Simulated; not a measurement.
# Metal on semiconductor: SiC/GaN/TiC, part 3 of 4

Aim: where the metal's Fermi level sits in the semiconductor's gap in SiC/GaN/TiC, and what the stack passes. The semiconductor is SiC zinc blende(111), undoped, with its far face capped by hydrogen, and the metal is TiC rock salt(111), with GaN wurtzite(0001) between them (whole bilayers). After relaxation the nearest pair at the metal is Ti–Ga at 2.92 Å, at a slant. The common net has a side of 3.097 Å, which strains the semiconductor by +0.0 %, the layer between by -3.8 % and the metal by +1.1 %, against typed lattice constants near PBE's. The first steps treat the bulk crystals alone.

PBE DFT, plane waves, PAW files (the session's first sound run).

So far. Step 4 (Relaxation): The largest force component on a free atom ends at 0.015 eV/Å. At one or more of this run's solves the program warned of density in the dipole ramp over its bound, where dipole, forces and levels can be off.

## Step 5: The contact's transmission, atomic planes in the barrier 8, gap between the electrodes 12.96 Å

This step: PBE DFT, plane waves, PAW files; ballistic transmission by layer matching between semi-infinite leads.

System of this step: SiC/GaN/TiC. The cell holds 49 atoms: 20 C, 10 Si, 4 N, 4 Ga, 10 Ti and 1 H. Its edges and angles: a = 3.097 Å, b = 3.097 Å, c = 88.889 Å, α = 90.0°, β = 90.0°, γ = 120.0°. Regions: left electrode, 20 atoms (10 C and 10 Si); barrier, 8 atoms (4 N and 4 Ga); right electrode, 20 atoms (10 Ti and 10 C). Vacuum lies along c.

The semiconductor is one lead and the metal the other. The lead's open channels mark its band edges against the Fermi level.

Contents of input.yaml:

```yaml
crystal:
  lattice:
    - [3.097, 0.0, 0.0]
    - [-1.5485, 2.6820806755, 0.0]
    - [0.0, 0.0, 88.8891959858]
  atoms:
    - { symbol: C, position: [0.66666667, 0.33333333, 0.1698744131] }
    - { symbol: Si, position: [0.0, 0.0, 0.1769856186] }
    - { symbol: C, position: [0.0, 0.0, 0.1983218797] }
    - { symbol: Si, position: [0.33333333, 0.66666667, 0.2054330851] }
    - { symbol: C, position: [0.33333333, 0.66666667, 0.2267693462] }
    - { symbol: Si, position: [0.66666667, 0.33333333, 0.2338805517] }
    - { symbol: C, position: [0.66666667, 0.33333333, 0.2552168128] }
    - { symbol: Si, position: [0.0, 0.0, 0.2623280183] }
    - { symbol: C, position: [0.0, 0.0, 0.2836642794] }
    - { symbol: Si, position: [0.33333333, 0.66666667, 0.2907754848] }
    - { symbol: C, position: [0.33333333, 0.66666667, 0.3121117459] }
    - { symbol: Si, position: [0.66666667, 0.33333333, 0.3192229514] }
    - { symbol: C, position: [0.66666667, 0.33333333, 0.3405592125] }
    - { symbol: Si, position: [0.0, 0.0, 0.347670418] }
    - { symbol: C, position: [0.0, 0.0, 0.3690066791] }
    - { symbol: Si, position: [0.33333333, 0.66666667, 0.3761178845] }
    - { symbol: C, position: [0.33333333, 0.66666667, 0.3974541456] }
    - { symbol: Si, position: [0.66666667, 0.33333333, 0.4045653511] }
    - { symbol: C, position: [0.66666667, 0.33333333, 0.4260875906] }
    - { symbol: Si, position: [0.0, 0.0, 0.4327306631] }
    - { symbol: "N", position: [0.0, 0.0, 0.4528957729] }
    - { symbol: Ga, position: [0.33333333, 0.66666667, 0.4615849187] }
    - { symbol: "N", position: [0.33333333, 0.66666667, 0.4830518482] }
    - { symbol: Ga, position: [0.0, 0.0, 0.4916757505] }
    - { symbol: "N", position: [0.0, 0.0, 0.5131853789] }
    - { symbol: Ga, position: [0.33333333, 0.66666667, 0.5217896002] }
    - { symbol: "N", position: [0.33333333, 0.66666667, 0.5433119669] }
    - { symbol: Ga, position: [0.0, 0.0, 0.5524889319] }
    - { symbol: Ti, position: [0.33333333, 0.66666667, 0.5784807767] }
    - { symbol: C, position: [0.66666667, 0.33333333, 0.5904762293] }
    - { symbol: Ti, position: [0.0, 0.0, 0.604768356] }
    - { symbol: C, position: [0.33333333, 0.66666667, 0.6187526024] }
    - { symbol: Ti, position: [0.66666667, 0.33333333, 0.6327368488] }
    - { symbol: C, position: [0.0, 0.0, 0.6467210951] }
    - { symbol: Ti, position: [0.33333333, 0.66666667, 0.6607053415] }
    - { symbol: C, position: [0.66666667, 0.33333333, 0.6746895878] }
    - { symbol: Ti, position: [0.0, 0.0, 0.6886738342] }
    - { symbol: C, position: [0.33333333, 0.66666667, 0.7026580806] }
    - { symbol: Ti, position: [0.66666667, 0.33333333, 0.7166423269] }
    - { symbol: C, position: [0.0, 0.0, 0.7306265733] }
    - { symbol: Ti, position: [0.33333333, 0.66666667, 0.7446108196] }
    - { symbol: C, position: [0.66666667, 0.33333333, 0.758595066] }
    - { symbol: Ti, position: [0.0, 0.0, 0.7725793123] }
    - { symbol: C, position: [0.33333333, 0.66666667, 0.7865635587] }
    - { symbol: Ti, position: [0.66666667, 0.33333333, 0.8005478051] }
    - { symbol: C, position: [0.0, 0.0, 0.8145320514] }
    - { symbol: Ti, position: [0.33333333, 0.66666667, 0.8285162978] }
    - { symbol: C, position: [0.66666667, 0.33333333, 0.8425005441] }
    - { symbol: H, position: [0.66666667, 0.33333333, 0.1574994559] }
kpoints:
  mp_grid: { grid: [12, 12, 1] }
scf:
  occupations: { method: fermi_dirac, width: 0.1 }
  max_iter: 150
hamiltonian:
  xc: pbe
efield:
  axis: 3
  dipole_correction: true
output:
  transmission:
    kmesh: [18, 18]
    e_range: [-2.5, 2.5]
    de: 0.05
    leads: [[8, 10], [38, 40]]
  dos: { projected: true, e_range: [-6, 5], de: 0.05 }
  write_potential: true
  write_density: true
  volumetric_format: npy
```

On the command line:

```sh
> dft run input.yaml --threads 4 --pin off --max-ram 12288MiB --backend cpu --events-out ev --progress --plain --runs-dir out
```

Numbers of over 12 decimals in the logs are rounded to 6 here.

What it wrote:

```text
[...]
Crystal: 49 atoms, lattice volume = 738.350 Å³
Basis set: ecut = 420 eV, 14337 PW (Γ)
Bands: 206, of which v1, the nominal top of the filled ones, is band 157 counted from 1 (156 counted from 0)
Symmetry: 6 space group operations
[...]
k-points: 19 of 144 (time reversal used)
[...]
SCF iter   1: F=—  HF=-53077.384560 eV  |F-HF|=—  |Δ(HF+E_count)|=         —  Δρ=6.73e-3  dr2=4.35e1  ethr=1.77e-3  p=-0.142 e·Å  D=-3.48e-2 V/Å  ΔV_dip=3.09 eV  dr2_dipole=3.73e1  V_vac-E_F(+/−)=6.71/3.62 eV  ⟨swp⟩=8.3  Hψ=19122  notcnv=0  defer=170
[...]
SCF iter  28: F=-53077.005999 eV  HF=-53077.005999 eV  |F-HF|=2.47e-8  |Δ(HF+E_count)|=   2.04e-8  Δρ=8.06e-7  dr2=2.73e-8  ethr=3.19e-11  p=-0.176 e·Å  D=-4.32e-2 V/Å  ΔV_dip=3.84 eV  dr2_dipole=8.58e-10  V_vac-E_F(+/−)=6.70/2.86 eV  ⟨swp⟩=23.8  Hψ=19785  notcnv=0
SCF 1 converged in 28 iterations: F = -53077.005999 eV  dr2 = 2.73e-8
[...]
transmission: 246 of 2442 steps passed
transmission: 490 of 2442 steps passed
[...]
transmission: 2442 of 2442 steps passed
WARN: The output density's exchange-correlation potential varies sharply where the density is thin. Do not read a vacuum level from v_tot or v_xc, or from such a field of the output density. On a cell that repeats whose density bears no net charge and no dipole along the vacuum's axis use v_es (v_loc + v_h of the components); under efield.dipole_correction with no amplitude use v_es + v_field, which holds any externa [...]
SCF converged after 28 iterations
Free energy (F): -53077.005999 eV
[...]
Internal energy: -53076.760495 eV  (E = F + TS)
E sigma→0 (E₀):  -53076.883247 eV
Entropy (-TS):   -0.245504 eV (-5.010 meV/atom)
Fermi energy:    7.120983 eV
Dipole field:    D = -0.043193 V/Å  (p = -0.176243 e·Å, saw-weighted, corrected)
Work function:   Φ+ = 6.7044 eV   Φ− = 2.8650 eV
[...]
--- Band table (eV; the first three rows and the last of 19) ---
  k-point 0: bands = [... 153 lower, 7.4627, 7.7178, 7.7178, 7.7404, 7.8210, 8.0345, 8.0345, 8.1561, ... 45 higher]
  k-point 1: bands = [... 153 lower, 7.1972, 7.2062, 7.5701, 7.5930, 7.7690, 7.8531, 7.9272, 8.0592, ... 45 higher]
  k-point 2: bands = [... 153 lower, 6.6738, 6.7516, 7.1045, 7.3345, 7.4005, 7.7407, 7.9154, 8.1115, ... 45 higher]
  k-point 18: bands = [... 153 lower, 5.1106, 5.7150, 6.3857, 6.9042, 7.2321, 8.7409, 9.0621, 9.0944, ... 45 higher]
--- Transmission ---
  basis      : 73 plane waves across, 66 finite elements along
  points     : 37, standing for a mesh of 18 x 18
  energies   : 101 from -2.500000 to 2.500000 eV about the Fermi level, 0.050000 eV apart; the leads are filled to 0.000000 eV, and channels, transmission and decay are at 0.000000 eV
  crystal 0  : C1Si1, at the sites [8, 10], period 2.5287 Å, over 22.76 Å; its Hamiltonian steps by up to 48.8 meV: too much for a lead, lay more layers or, if its atoms are ordered, name the step of that order
    offset         : up to 0.0000 Å between an atom of the period and one for which it stands
    channels       : 9.259259e-3 a spin
    conductance    : none, the energies end too early or step too widely for 300 K: set another output.transmission.e_range or a lower de, or, where they end at an eighth of basis.ecutwfc, a higher one
    slowest decay  : 0.0927 /Å at (0.4444, 0.0000)
  crystal 1  : Ti1C1, at the sites [38, 40], period 2.4861 Å, over 22.37 Å; its Hamiltonian steps by up to 22.4 meV
[...]
channels       : 4.351852e-1 a spin
[...]
slowest decay  : 0.0651 /Å at (0.5000, 0.0000)
  junction   : crystal 0 to crystal 1, 26.48 to 63.61 Å
    transmission   : 0.000000e0 a spin
[...]
```

Wall time 8.4 min (4 threads of Arm Neoverse V1, shared host); peak memory 5.1 GiB; 33 min of CPU time.

Numbers from this step:

```yaml
free_energy: -53077.0060 eV
fermi_energy: 7.121 eV
level_to_which_the_leads_are_filled: 0 eV from the Fermi level
transmission_at_the_fermi_level_a_spin_zone_mean: 0
channels_of_the_lower_lead: 0.009259
channels_of_the_upper_lead: 0.4352
potential_step_in_the_lower_lead: 48.8 meV
potential_step_in_the_upper_lead: 22.4 meV
work_function_upper_face: 6.704 eV
work_function_lower_face: 2.865 eV
dipole_moment: -0.1762 e·Å
dipole_field: -0.04319 V/Å
```

One spin. Table of transmission, zone mean by energy, zero at the Fermi level:

| energy (eV) | transmission, zone mean |
| --- | --- |
| -2.50 | 0.00495 |
| -2.35 | 0.00145 |
| -2.25 | 0.0129 |
| -2.10 | 0.00142 |
| -1.95 | 0.00102 |
| -1.80 | 4.9e-4 |
| -1.70 | 5.9e-4 |
| -1.55 | 0.00115 |
| -1.40 | 6.6e-5 |
| -1.30 | 0 |
| -1.15 | 0 |
| -1.00 | 0 |
| -0.90 | 0 |
| -0.75 | 0 |
| -0.60 | 0 |
| -0.45 | 0 |
| -0.35 | 0 |
| -0.20 | 0 |
| -0.05 | 0 |
| 0.00 | 0 |
| 0.05 | 9.2e-8 |
| 0.20 | 4.3e-6 |
| 0.35 | 1.1e-5 |
| 0.45 | 1.7e-5 |
| 0.60 | 9.0e-5 |
| 0.75 | 2.0e-4 |
| 0.90 | 4.8e-4 |
| 1.00 | 0.00214 |
| 1.15 | 0.0120 |
| 1.30 | 0.0221 |
| 1.40 | 0.0109 |
| 1.55 | 0.00323 |
| 1.70 | 0.00278 |
| 1.80 | 0.00344 |
| 1.95 | 0.00453 |
| 2.10 | 0.0453 |
| 2.25 | 0.0309 |
| 2.35 | 0.107 |
| 2.50 | 0.0656 |

One spin. The open channels, zone mean by energy, zero at the Fermi level:

```
energy (eV)  lower lead  upper lead
     -2.400        1.01        2.10
     -2.200        0.75        2.06
     -2.000       0.583        1.90
     -1.800       0.380        1.73
     -1.600       0.213        1.53
     -1.400      0.0278        1.31
     -1.200           0        1.17
     -1.000           0       0.981
     -0.800           0       0.852
     -0.600           0       0.685
     -0.400           0       0.537
     -0.200           0       0.333
      0.000     0.00926       0.435
      0.200      0.0278       0.444
      0.400      0.0648       0.574
      0.600       0.120       0.648
      0.800       0.176       0.861
      1.000       0.213       0.910
      1.200       0.306        1.11
      1.400       0.343        1.15
      1.600       0.398        1.15
      1.800       0.528        1.34
      2.000       0.602        1.38
      2.200       0.639        1.64
      2.400       0.713        1.65
```

Projected DOS an atom over height of the atomic layer and energy from the Fermi level. Layers: H C Si C Si C Si C Si C Si C Si C Si C Si C Si C Si N Ga N Ga N Ga N Ga Ti C Ti C Ti C Ti C Ti C Ti C Ti C Ti C Ti C Ti C; projections on atoms miss part of the total, and the computed bands can run out at the top of the range; a column is the mean of 4 neighbouring layers, the last of those left over.

Ten even steps from '0' (0.00 states/eV) to '9' (1.98 states/eV), each cell a mean:
```
0000000100000
1111111311111
1111111498893
0111111344441
0000121567761
0000010433431
0000010222221
0000000321211
0000000211102
0000000100028
0000000110014
0000000011116
0000001322223
0100001233334
1111001266653
2222102555552
2222212222231
2222223222230
2222232222220
1222222111110
1112221000000
1111221000000
```
Columns: height of the atomic layer (Å) from 15.6 to 74.9 (not evenly spaced); rows upwards: energy from the Fermi level (eV) from -6 to 5.

The semiconductor's channels close between -1.40 and +0.00 eV. In the worse lead the potential repeats within 49 meV, which the program flags as too much for a lead, so a field runs through the lead, as a polar stacking gives, or the lead is short.

(Part 3 of 4 ends here.)

[Logs are printed without paths, hosts, clocks, repeated set-up lines and the standing remarks that a program may print on its own settings, such as how far it seeks lower states.]

[Hosts, paths, dates, database ids (printed as entryN), source tags and the programs' standing remarks are cut or masked in the printed files.]
